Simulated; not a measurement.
## Straining Ba2CeSnO6 (Fm-3m): density functionals against G0W0

Aim: how the gap of Ba2CeSnO6 (Fm-3m) follows strain, by a semilocal functional, a hybrid and G0W0.

Main program and level: unnamed code; a semilocal functional, HSE06 and G0W0, plane waves, PAW.

In doubt: one-shot GW on d or f shells is unsure (step 4), so the values of those runs are not to be relied on.

## (1) The starting structure

Symmetry: Fm-3m, No. 225, cubic system. Conventional cell: a = 8.659 Å, b = 8.659 Å, c = 8.659 Å, α = 90.00°, β = 90.00°, γ = 90.00°. Nearest to Ba lie 12 O at 3.06 Å. Nearest to Ce lie 6 O at 2.23 Å. Sn has 6 O at 2.10 Å nearest. Nearest to O lie 1 Sn at 2.10 Å and 1 Ce at 2.23 Å and 4 Ba at 3.06 Å. Farther neighbours and most contacts between anions are not listed.

The start is the Materials Project's (PBE, PBE+U or r2SCAN) relaxed structure. Spin-orbit coupling is left out unless a step names it.

## (2) Unstrained: relaxing the ions

Gaps follow bond lengths, so the structure is brought to rest first.

This step: DFT, PBE, plane waves, PAW; PAW set soft_1.

input.yaml

```yaml
crystal:
  lattice:
    - [0.0, 4.32948904, 4.32948904]
    - [4.32948904, 0.0, 4.32948904]
    - [4.32948904, 4.32948904, 0.0]
  atoms:
    - { symbol: Ba, position: [0.25, 0.25, 0.25] }
    - { symbol: Ba, position: [0.75, 0.75, 0.75] }
    - { symbol: Ce, position: [0.0, 0.0, 0.0] }
    - { symbol: Sn, position: [0.5, 0.5, 0.5] }
    - { symbol: O, position: [0.74212518, 0.25787482, 0.25787482] }
    - { symbol: O, position: [0.25787482, 0.74212518, 0.74212518] }
    - { symbol: O, position: [0.25787482, 0.74212518, 0.25787482] }
    - { symbol: O, position: [0.74212518, 0.25787482, 0.74212518] }
    - { symbol: O, position: [0.25787482, 0.25787482, 0.74212518] }
    - { symbol: O, position: [0.74212518, 0.74212518, 0.25787482] }
kpoints:
  mp_grid: { grid: [4, 4, 4] }
hamiltonian:
  xc: pbe
  pseudopotentials: { kind: paw, paw: { folder: soft_1 } }
scf:
  occupations: { method: fermi_dirac, width: 0.02 }
relax:
  f_tol: 0.01
```

On the command line:

```
> dft run input.yaml --threads 2 --pin off --max-ram 92160MiB --backend cuda --events-out ev --progress --plain --runs-dir out --devices 1 --max-vram 13GiB
```

Numbers of over 12 decimals in the logs are rounded to 6 here.

What it wrote:

```text
GPUs: using 1 of 1 available (devices: 1).
Engine: dft, x86_64-unknown-linux-gnu
Pseudopotentials: kind: paw
Pseudopotential: Ba, paw, valence charge 10, recommended cutoff 420 eV (normal), soft_1/Ba.paw
Pseudopotential: Ce, paw, valence charge 12, recommended cutoff 420 eV (normal), soft_1/Ce.paw
Pseudopotential: Sn, paw, valence charge 14, recommended cutoff 420 eV (normal), soft_1/Sn.paw
Pseudopotential: O, paw, valence charge 6, recommended cutoff 420 eV (normal), soft_1/O.paw
Functional definition: PBE
  parameter kappa = 0.804
  parameter beta = 0.066725
  exchange = pbe_x(kappa = kappa, mu = beta*pi^2/3)
  correlation = pbe_c(beta = beta)
device memory: the entry about to start is reckoned to put 2.6 GiB on a device that reports 62.9 GiB free (of which the cap on the GPU budget leaves the run 13.0 GiB)
GPU FFT provider: cuFFT
GPU libraries: cuBLAS 13.8.2, cuFFT 12.4.0, cuSOLVER 12.3.4
Crystal: 10 atoms, lattice volume = 162.308 Å³
Basis set: ecut = 420 eV, 3143 PW (Γ), exchange–correlation on 90×90×90 points (8 copies of the dense FFT grid, shifted against one another)
Bands: 51, of which v1, the nominal top of the filled ones, is band 41 counted from 1 (40 counted from 0)
Symmetry: 48 space group operations
Space group: Fm-3m (ITA 225), of the structure as read, at distance tolerance 5.5e-5 Å
k-points: 8 of 64
Non-local potential: Ba, projectors of the file, l = 0: 3, l = 1: 2, l = 2: 2, l = 3: 2
Non-local potential: Ce, projectors of the file, l = 0: 3, l = 1: 2, l = 2: 2, l = 3: 3
Non-local potential: Sn, projectors of the file, l = 0: 2, l = 1: 2, l = 2: 2, l = 3: 1
Non-local potential: O, projectors of the file, l = 0: 2, l = 1: 2, l = 2: 1
PAW form: soft (Blöchl's): semilocal exchange-correlation on the pseudo side does not see the compensation charge
PAW one-centre angular grid: Ba, 194 points (default); XC on 64 Gauss nodes
PAW one-centre angular grid: Ce, 590 points (default); XC on 64 Gauss nodes
PAW one-centre angular grid: Sn, 590 points (default); XC on 64 Gauss nodes
PAW one-centre angular grid: O, 110 points (default); XC on 64 Gauss nodes
Initial density: superposition of atomic densities (chi_scale 0.1, normalization cell, long waves kept (reshape's long-wave potential 0.01 eV rms))
Initial wavefunctions: pseudopotential atomic-orbital guess
GPU buffer pool allocated for 91125 grid points (all kernels)
GPU transforms: local potential and band sums: pruned to the plane-wave sphere, on 45×45×45
Functional: x = pbe(κ = 0.804, μ = 0.219515), c = pbe(β = 0.066725)
SCF iter   1: F=—  HF=-27920.239488 eV  |F-HF|=—  |Δ(HF+E_count)|=         —  Δρ=1.18e-1  dr2=4.56e1  ethr=3.10e-3  ⟨swp⟩=7.9  Hψ=1791  notcnv=0
[...]
SCF 1 converged in 9 iterations: F = -27916.203904 eV  dr2 = 3.78e-7
[...]
relax step   1: F+E_penalty+E_count = -27916.20390439 eV  Δ(F+E_penalty+E_count) = +0.000e0 eV  max|allowed force component| = 8.519e-3 eV/Å  Δτ_max = 0.0000 Å  (9 SCF iters, dr2 threshold 2.50e-6 eV, accepted)
device memory: the entry about to start is reckoned to put 2.5 GiB on a device that reports 60.6 GiB free (of which the cap on the GPU budget leaves the run 13.0 GiB)
GPU FFT provider: cuFFT
GPU libraries: cuBLAS 13.8.2, cuFFT 12.4.0, cuSOLVER 12.3.4
[...]
GPU buffer pool allocated for 91125 grid points (all kernels)
GPU transforms: local potential and band sums: pruned to the plane-wave sphere, on 45×45×45
[...]
SCF 2 converged in 6 iterations: F = -27916.203905 eV  dr2 = 1.37e-12
relax step   2: F+E_penalty+E_count = -27916.20390470 eV  Δ(F+E_penalty+E_count) = -3.086e-7 eV  max|allowed force component| = 8.663e-3 eV/Å  Δτ_max = 0.0000 Å  (6 SCF iters, accepted)
SCF converged after 6 iterations
Free energy (F): -27916.203905 eV
Harris-Foulkes:  -27916.203905 eV  (|F-HF|=0.00e0)
Internal energy: -27916.203905 eV  (E = F + TS)
E sigma→0 (E₀):  -27916.203905 eV
Fermi energy:    9.981092 eV
--- Per-component energies (eV) ---
  E_band       = -98.748063
  E_kinetic    = 1739.175074
  E_local      = -4200.165503  (includes V_loc(G=0)·N_el)
  E_nonlocal   = 742.680194
  E_hartree    = 1717.046216
  E_xc         = -1102.768183
  E_vxc        = -1062.493441  (∫ρ·V_xc dr)
  E_paw        = -21312.110928  (= ΣΔE_a)
  E_vpaw       = -752.041676  (= ΣTr[D̂ρ^β])
  E_aug_tail   = 0.004910  (compensation charges beyond the density's cutoff)
  E_ewald      = -5500.065685
  E_smearing   = -0.000000  (= −TS)
  E_closure    = 0.000000  (closes the sum)
  Σ components = -27916.203905   (vs F -27916.203905, Δ=0.00e0)
--- Forces (eV/Å), atoms counted from 1 ---
  atom   1  Ba     0.00000000     0.00000000    -0.00000000
  atom   2  Ba     0.00000000    -0.00000000    -0.00000000
  atom   3  Ce    -0.00000000     0.00000000     0.00000000
  atom   4  Sn     0.00000000     0.00000000    -0.00000000
  atom   5  O      0.00866275    -0.00000000    -0.00000000
  atom   6  O     -0.00866275     0.00000000    -0.00000000
  atom   7  O     -0.00000000     0.00866275    -0.00000000
  atom   8  O     -0.00000000    -0.00866275     0.00000000
  atom   9  O     -0.00000000    -0.00000000     0.00866275
  atom  10  O     -0.00000000     0.00000000    -0.00866275
  max |Σ_I F_I| component: 2.26e-17 eV/Å
--- Relaxed structure (2 steps of the walk, 2 accepted, 0 SCFs on fresh bases) ---
  F+E_penalty+E_count = -27916.20390470 eV   max|allowed force component| = 8.663e-3 eV/Å
  atoms:
    - { symbol: Ba, position: [0.250000, 0.250000, 0.250000] }
    - { symbol: Ba, position: [0.750000, 0.750000, 0.750000] }
    - { symbol: Ce, position: [0.0, 0.0, 0.0] }
    - { symbol: Sn, position: [0.500000, 0.500000, 0.500000] }
    - { symbol: O, position: [0.742125, 0.257875, 0.257875] }
    - { symbol: O, position: [0.257875, 0.742125, 0.742125] }
    - { symbol: O, position: [0.257875, 0.742125, 0.257875] }
    - { symbol: O, position: [0.742125, 0.257875, 0.742125] }
    - { symbol: O, position: [0.257875, 0.257875, 0.742125] }
    - { symbol: O, position: [0.742125, 0.742125, 0.257875] }
```

Run time: 7.7 s. Hardware: 1 × NVIDIA H100 80GB HBM3 (shared by 6 runs) with 2 threads of AMD EPYC 7R13 (Zen 3), shared host; peak memory 0.98 GiB.

No atom moved by 0.005 Å in the relaxation.

## (3) Unstrained: PBE

input.yaml: that of step 2 with these lines changed.

```diff
@@ -17,3 +17,12 @@
 kpoints:
-  mp_grid: { grid: [4, 4, 4] }
+  mp_grid: { grid: [6, 6, 6] }
+  band_path:
+    path:
+      - [0.0, 0.0, 0.0]
+      - [0.5, 0.0, 0.5]
+      - [0.625, 0.25, 0.625]
+      - [0.375, 0.375, 0.75]
+      - [0.5, 0.5, 0.5]
+      - [0.5, 0.25, 0.75]
+    npoints: 1
 hamiltonian:
@@ -23,3 +32,6 @@
   occupations: { method: fermi_dirac, width: 0.02 }
-relax:
-  f_tol: 0.01
+  n_extra_bands: 7
+output:
+  eigenvalues: true
+  forces: true
+  stress: true
```

What it wrote:

```text
[...]
GPUs: using 1 of 1 available (devices: 1).
[...]
GPU FFT provider: cuFFT
GPU libraries: cuBLAS 13.8.2, cuFFT 12.4.0, cuSOLVER 12.3.4
Crystal: 10 atoms, lattice volume = 162.308 Å³
Basis set: ecut = 420 eV, 3143 PW (Γ), exchange–correlation on 90×90×90 points (8 copies of the dense FFT grid, shifted against one another)
Bands: 48, of which v1, the nominal top of the filled ones, is band 41 counted from 1 (40 counted from 0)
Symmetry: 48 space group operations
[...]
k-points: 16 of 216
[...]
GPU buffer pool allocated for 91125 grid points (all kernels)
[...]
SCF iter   1: F=—  HF=-27920.239949 eV  |F-HF|=—  |Δ(HF+E_count)|=         —  Δρ=1.17e-1  dr2=4.54e1  ethr=3.10e-3  ⟨swp⟩=9.6  Hψ=3464  notcnv=0
[...]
SCF iter  10: F=-27916.203898 eV  HF=-27916.203898 eV  |F-HF|=2.11e-8  |Δ(HF+E_count)|=   9.46e-8  Δρ=3.41e-6  dr2=2.66e-8  ethr=1.22e-10  ⟨swp⟩=11.8  Hψ=4084  notcnv=0
SCF 1 converged in 10 iterations: F = -27916.203898 eV  dr2 = 2.66e-8
[...]
NSCF: frozen V_eff on 6 k-points
SCF converged after 10 iterations
Free energy (F): -27916.203898 eV
[...]
Internal energy: -27916.203898 eV  (E = F + TS)
E sigma→0 (E₀):  -27916.203898 eV
Fermi energy:    9.974192 eV
[...]
--- Forces (eV/Å), atoms counted from 1 ---
  atom   1  Ba    -0.00000000    -0.00000000    -0.00000000
  atom   2  Ba    -0.00000000    -0.00000000     0.00000000
  atom   3  Ce     0.00000000     0.00000000    -0.00000000
  atom   4  Sn     0.00000000    -0.00000000     0.00000000
  atom   5  O      0.00867373     0.00000000    -0.00000000
  atom   6  O     -0.00867373    -0.00000000     0.00000000
  atom   7  O      0.00000000     0.00867373    -0.00000000
  atom   8  O     -0.00000000    -0.00867373     0.00000000
  atom   9  O     -0.00000000     0.00000000     0.00867373
  atom  10  O      0.00000000     0.00000000    -0.00867373
  max |Σ_I F_I| component: 8.67e-18 eV/Å
--- Stress (GPa, compression-positive) ---
       -0.762066      -0.000000      -0.000000
        0.000000      -0.762066      -0.000000
        0.000000       0.000000      -0.762066
  P = ⅓ Tr σ = -0.7621 GPa (-7.621 kbar)
--- Band table (eV; the first three rows and the last of 16) ---
  k-point 0: bands = [... 37 lower, 8.1700, 8.9101, 8.9101, 8.9101, 11.0995, 11.4009, 11.4009, 11.4009, ... 3 higher]
  k-point 1: bands = [... 37 lower, 8.1799, 8.8105, 8.8105, 8.8312, 11.0998, 11.3875, 11.3875, 11.4145, ... 3 higher]
  k-point 2: bands = [... 37 lower, 8.2597, 8.6277, 8.6906, 8.6906, 11.0986, 11.3669, 11.3669, 11.4378, ... 3 higher]
  k-point 15: bands = [... 37 lower, 8.1567, 8.2485, 8.5065, 8.7912, 11.1025, 11.3558, 11.3682, 11.3908, ... 3 higher]
```

The job ended after 7.4 s (1 × NVIDIA H100 80GB HBM3 (shared by 6 runs) with 2 threads; peak memory 0.97 GiB; 7.9 s of CPU time).

Reading the cycles: dr2 is the Hartree energy of the density residual (eV), the measure of convergence; HF is the Harris–Foulkes estimate of the energy, which meets the free energy F at convergence.

Numbers from this step:

* pressure: -0.7621 GPa
* gap: 2.187 eV
* valence top at: Γ
* conduction bottom at: L
* least direct gap: 2.189 eV

The gap is indirect, with the least direct gap 0.002 eV higher.

## (4) Unstrained: G0W0

G0W0 replaces the xc potential by the self-energy, built once from these orbitals. Only a window of levels is corrected, while the sums run over the empty bands that the input names. This step takes PAW set soft_1 files.

This step: G0W0 on PBE, plane waves, PAW; PAW set soft_1.

input.yaml, the sections that differ from step 3:

```yaml
kpoints:
  mp_grid: { grid: [4, 4, 4] }
scf:
  occupations: { method: fixed }
gw:
  n_empty_bands: 610
  ecut_chi: 140
  qp_bands: [v3, c3]
  qp_kpoints: band_edges
  screening: { model: contour_deformation }
# crystal, hamiltonian: as in step 3
# output: removed
```

What it wrote:

```text
GPUs: using 1 of 1 available (devices: 1).
[...]
GPU FFT provider: cuFFT
GPU libraries: cuBLAS 13.8.2, cuFFT 12.4.0, cuSOLVER 12.3.4
Crystal: 10 atoms, lattice volume = 162.308 Å³
Basis set: ecut = 420 eV, 3143 PW (Γ)
Bands: 51, of which v1, the nominal top of the filled ones, is band 41 counted from 1 (40 counted from 0)
Symmetry: 48 space group operations
[...]
k-points: 8 of 64
[...]
GPU buffer pool allocated for 91125 grid points (all kernels)
[...]
SCF iter   1: F=—  HF=-27920.240201 eV  |F-HF|=—  |Δ(HF+E_count)|=         —  Δρ=1.18e-1  dr2=4.55e1  ethr=3.10e-3  ⟨swp⟩=4.1  Hψ=1467  notcnv=0  defer=35
[...]
SCF iter  12: F=-27916.203894 eV  HF=-27916.203894 eV  |F-HF|=4.94e-8  |Δ(HF+E_count)|=   9.49e-8  Δρ=4.83e-6  dr2=5.04e-8  ethr=1.22e-10  ⟨swp⟩=11.2  Hψ=1891  notcnv=0
SCF 1 converged in 12 iterations: F = -27916.203894 eV  dr2 = 5.04e-8
[...]
G₀W₀ screening: q 1/8
[... further progress lines ...]
[...]
SCF converged after 12 iterations
Free energy (F): -27916.203894 eV
[...]
Internal energy: -27916.203894 eV  (E = F + TS)
E sigma→0 (E₀):  -27916.203894 eV
Fermi energy:    8.910226 eV
[...]
--- Band table (eV; the first three rows and the last of 8) ---
  k-point 0: bands = [... 37 lower, 8.1702, 8.9102, 8.9102, 8.9102, 11.0995, 11.4010, 11.4010, 11.4010, ... 6 higher]
  k-point 1: bands = [... 37 lower, 8.2074, 8.7290, 8.7290, 8.7409, 11.0995, 11.3765, 11.3765, 11.4278, ... 6 higher]
  k-point 2: bands = [... 37 lower, 8.3438, 8.3960, 8.7448, 8.7448, 11.0975, 11.3587, 11.3587, 11.3680, ... 6 higher]
  k-point 7: bands = [... 37 lower, 7.9956, 8.2058, 8.6771, 8.6771, 11.1038, 11.3581, 11.3818, 11.3818, ... 6 higher]
--- G₀W₀: contour deformation, 6 samples at zero and on the imaginary axis and 1 off it, 64 q-points, 610 empty bands' worth ---
  eigenvalues of the whole cell's RPA ε∞ on this k-mesh (on a slab, of 1 + 4πα/V) = 4.7757, 4.7757, 4.7757; static W/v taken at q = 0 is 0.209395
  bands read: the sum over 651 bands ends inside a degenerate multiplet in 3 slots, whose members it reads at an even weight; the widest, k=0: bands 651 to 653 (counted from 1) at 1/3 each
  gw.qp_kpoints: band_edges: 8 of 8 stored k-points solved, in 1 pass; an edge of the gap read off the rows below is read off those points alone
  `?` marks the rows in doubt; gw_qp.tsv's column doubts and the gw_qp event give each row's grounds
    ik  band        ε_KS         Σx   Σc(E_QP)       V_xc       Z   E_QP_lin       E_QP  E_QP is
     0    39      8.9102   -25.4862     4.6822   -20.2907  0.7188     8.3913     8.3970  root
     0    40      8.9102   -25.4862     4.6822   -20.2907  0.7188     8.3913     8.3970  root
     0    41      8.9102   -25.4862     4.6822   -20.2907  0.7188     8.3913     8.3970  root
     0    42     11.0995   -22.5623   -12.9183   -37.4897  0.5746    13.4677    13.1086  root ?
     0    43     11.4010   -23.5472   -12.1422   -37.6568  0.5757    13.7112    13.3684  root ?
     0    44     11.4010   -23.5472   -12.1422   -37.6568  0.5757    13.7112    13.3684  root ?
     1    39      8.7290   -25.2583     4.5431   -20.1993  0.7199     8.2072     8.2132  root
     1    40      8.7290   -25.2583     4.5431   -20.1993  0.7199     8.2072     8.2132  root
     1    41      8.7409   -25.3161     4.6126   -20.1976  0.7163     8.2293     8.2351  root
     1    42     11.0995   -22.5414   -12.8992   -37.4485  0.5749    13.4654    13.1074  root ?
     1    43     11.3765   -23.4786   -12.1968   -37.6564  0.5767    13.7006    13.3575  root ?
     1    44     11.3765   -23.4786   -12.1968   -37.6564  0.5767    13.7006    13.3575  root ?
     2    39      8.3960   -24.9141     4.7911   -19.5483  0.7134     7.8129     7.8212  root
     2    40      8.7448   -26.4045     3.7723   -22.3227  0.7277     8.4335     8.4353  root
[...]
2    42     11.0975   -22.5069   -12.8776   -37.3919  0.5754    13.4613    13.1049  root ?
     2    43     11.3587   -23.4558   -12.2266   -37.6733  0.5773    13.6929    13.3496  root ?
[...]
6    41      8.8675   -25.3583     4.6813   -20.1499  0.7185     8.3342     8.3405  root
[...]
6    44     11.3509   -23.4808   -12.1173   -37.5924  0.5790    13.6841    13.3453  root ?
     7    39      8.2058   -25.8151     3.9750   -21.4384  0.7247     7.8005     7.8041  root
     7    40      8.6771   -25.2920     4.5630   -20.2023  0.7200     8.1441     8.1504  root
     7    41      8.6771   -25.2920     4.5630   -20.2023  0.7200     8.1441     8.1504  root
     7    42     11.1038   -22.5623   -12.8950   -37.4630  0.5747    13.4677    13.1095  root ?
     7    43     11.3581   -23.4226   -12.1486   -37.5581  0.5781    13.6843    13.3450  root ?
     7    44     11.3818   -23.5302   -12.1932   -37.7049  0.5765    13.7075    13.3633  root ?
```

Elapsed: 34 s, on 1 × NVIDIA H100 80GB HBM3 (shared by 6 runs) with 2 threads; peak memory 2 GiB; 47 s of CPU time.

This step gave:

| Property | Result |
| --- | --- |
| bands summed | 651 |
| RPA ε∞ on this mesh (eigenvalues) | 4.776, 4.776, 4.776 |
| plane waves in the screening matrix | 609 |
| q-points in the mesh | 64 |
| G0W0 gap on the mesh | 4.665 eV |
| k of the valence top | 0, 0.25, -0.25 |
| k of the conduction bottom | 0, 0, -0.5 |
| starting gap on the mesh | 2.187 eV |
| Z at the valence top | 0.7273 |
| Z at the conduction bottom | 0.5754 |
| least direct G0W0 gap on the computed points | 4.669 eV |

The gap on the mesh goes from 2.19 eV to 4.67 eV, a correction of +2.48 eV, though a band edge has moved to another state. The program marks an edge row as in doubt.

## (5) Unstrained: HSE06

The screened hybrid is the usual rung above semilocal functionals: a quarter of exact exchange, cut off beyond a few ångström.

This step: DFT, HSE06, plane waves, PAW; PAW set soft_1.

input.yaml: that of step 4 with these lines changed.

```diff
@@ -18,4 +18,13 @@
   mp_grid: { grid: [4, 4, 4] }
+  band_path:
+    path:
+      - [0.0, 0.0, 0.0]
+      - [0.5, 0.0, 0.5]
+      - [0.625, 0.25, 0.625]
+      - [0.375, 0.375, 0.75]
+      - [0.5, 0.5, 0.5]
+      - [0.5, 0.25, 0.75]
+    npoints: 1
 hamiltonian:
-  xc: pbe
+  xc: hse06
   pseudopotentials: { kind: paw, paw: { folder: soft_1 } }
@@ -23,7 +32,4 @@
   occupations: { method: fixed }
-gw:
-  n_empty_bands: 610
-  ecut_chi: 140
-  qp_bands: [v3, c3]
-  qp_kpoints: band_edges
-  screening: { model: contour_deformation }
+  n_extra_bands: 7
+output:
+  eigenvalues: true
```

What it wrote:

```text
[...]
GPUs: using 1 of 1 available (devices: 1).
[...]
davidson cushion auto → on  (no smearing: the cushion is to keep the highest requested band from converging to the state above it; pin scf.eigensolver.cushion to override)
[...]
GPU FFT provider: cuFFT
GPU libraries: cuBLAS 13.8.2, cuFFT 12.4.0, cuSOLVER 12.3.4
Crystal: 10 atoms, lattice volume = 162.308 Å³
Basis set: ecut = 420 eV, 3143 PW (Γ)
Bands: 48, of which v1, the nominal top of the filled ones, is band 41 counted from 1 (40 counted from 0)
Symmetry: 48 space group operations
[...]
k-points: 8 of 64
[...]
GPU buffer pool allocated for 91125 grid points (all kernels)
[...]
SCF iter   1: F=—  HF=-27919.548081 eV  |F-HF|=—  |Δ(HF+E_count)|=         —  Δρ=1.14e-1  dr2=4.40e1  ethr=1.00e-1  ⟨swp⟩=3.8  Hψ=1149  notcnv=0
[...]
hybrid outer 2: dexx = +8.374e-6 eV, tail = 3.20e-7 eV, Δε = 5.26e-3 eV (about 2.22e-4 eV left of the loop's levels)
[...]
hybrid SCF converged: 2 outer / 13 inner (+11 warm-up), last move |dexx| = 8.37e-6 eV, tail = 3.20e-7 eV
Stability not checked: this state was not tested for a lower state beside it, because the functional holds exact exchange (a hybrid, or Hartree-Fock), whose exchange loop this test does not read (fock_operator; see scf.lower_state_search)
Free energy (F): -27931.977400 eV
Frozen-core exchange: fock
[...]
Internal energy: -27931.977400 eV  (E = F + TS)
E sigma→0 (E₀):  -27931.977400 eV
Fermi energy:    7.884554 eV
[...]
--- Band table (eV; the first three rows and the last of 8) ---
  k-point 0: bands = [... 37 lower, 7.1312, 7.8846, 7.8846, 7.8846, 12.0424, 12.2552, 12.2552, 12.2552, ... 3 higher]
  k-point 1: bands = [... 37 lower, 7.1947, 7.6907, 7.6907, 7.7058, 12.0406, 12.1979, 12.2309, 12.2309, ... 3 higher]
  k-point 2: bands = [... 37 lower, 7.2918, 7.3239, 7.7315, 7.7315, 12.0300, 12.0374, 12.2127, 12.2127, ... 3 higher]
  k-point 7: bands = [... 37 lower, 6.9188, 7.1603, 7.6265, 7.6265, 12.0441, 12.2094, 12.2293, 12.2293, ... 3 higher]
```

It took 52 s on 1 × NVIDIA H100 80GB HBM3 (shared by 6 runs) with 2 threads; peak memory 1.4 GiB; 71 s of CPU time.

Numbers from this step:

```yaml
gap: 4.145 eV
valence_top_at: Γ
conduction_bottom_at: L
least_direct_gap: 4.158 eV
exact_exchange_fraction: 0.25
```

The gap stands +1.96 eV against PBE.

(Part 1 of 4 ends here.)

[Paths, hosts, dates, memory and timing lines, banners, echoed tables and standing remarks are left out of the program output.]

[Logs are printed without paths, hosts, clocks, repeated set-up lines and the standing remarks that a program may print on its own settings, such as how far it seeks lower states.]

[Runs of the session that timed out or met a known fault of the program may be left out.]

[Cells called generated may have been cut or substituted from an entry of the Crystallography Open Database or the Materials Project.]

[Hosts, paths, dates, database ids (printed as entryN), source tags and the programs' standing remarks are cut or masked in the printed files.]
